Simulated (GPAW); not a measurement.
```xyz
7
Lattice="3.946 0.000 0.000 1.973 3.417 0.000 0.000 0.000 33.330" Properties=species:S:1:pos:R:3 subject="A 7-layer slab of Ca(111): simulated STM images" method="GPAW, PAW setups; slab in vacuum (and 1 further level or step)" program="GPAW 26.7.0" settings_of_one_run="mode pw, cutoff 400 eV, PBE, k mesh (9, 9), fermi-dirac smearing, smearing width 0.1 eV, nbands 160, dipole on, probe 4.8 Å, height 3 Å, STM (-2, -1, 1.5) V" cost="3 runs, 39 min in all on 1 thread of Intel Xeon Platinum 8375C at 2.90GHz (Ice Lake), shared host (the runs of this entry)" notes="The images are of Tersoff-Hamann type: an s-wave tip, no tip-sample forces, heights closer than in a microscope. The in-plane lattice was kept as typed, which isn’t the functional’s own and leaves some strain; spin-orbit coupling and temperature are left out." work_function_upper_and_lower_face="2.966 and 3.000 eV" dipole_along_the_normal="0.00263 e Å" corrugation_at_minus_2_v="0.0161 Å" corrugation_at_minus_1_v="0.0282 Å" corrugation_at_1p5_v="0.138 Å"
Ca    0.000    0.000    7.000
Ca    1.973    1.139   10.222
Ca    3.946    2.278   13.443
Ca    0.000    0.000   16.669
Ca    1.973    1.139   19.910
Ca    3.946    2.278   23.125
Ca    0.000    0.000   26.235
```

[Logs are printed without paths, hosts, clocks, repeated set-up lines and the standing remarks that a program may print on its own settings, such as how far it seeks lower states.]

[Hosts, paths, dates, database ids (printed as entryN), source tags and the programs' standing remarks are cut or masked in the printed files.]
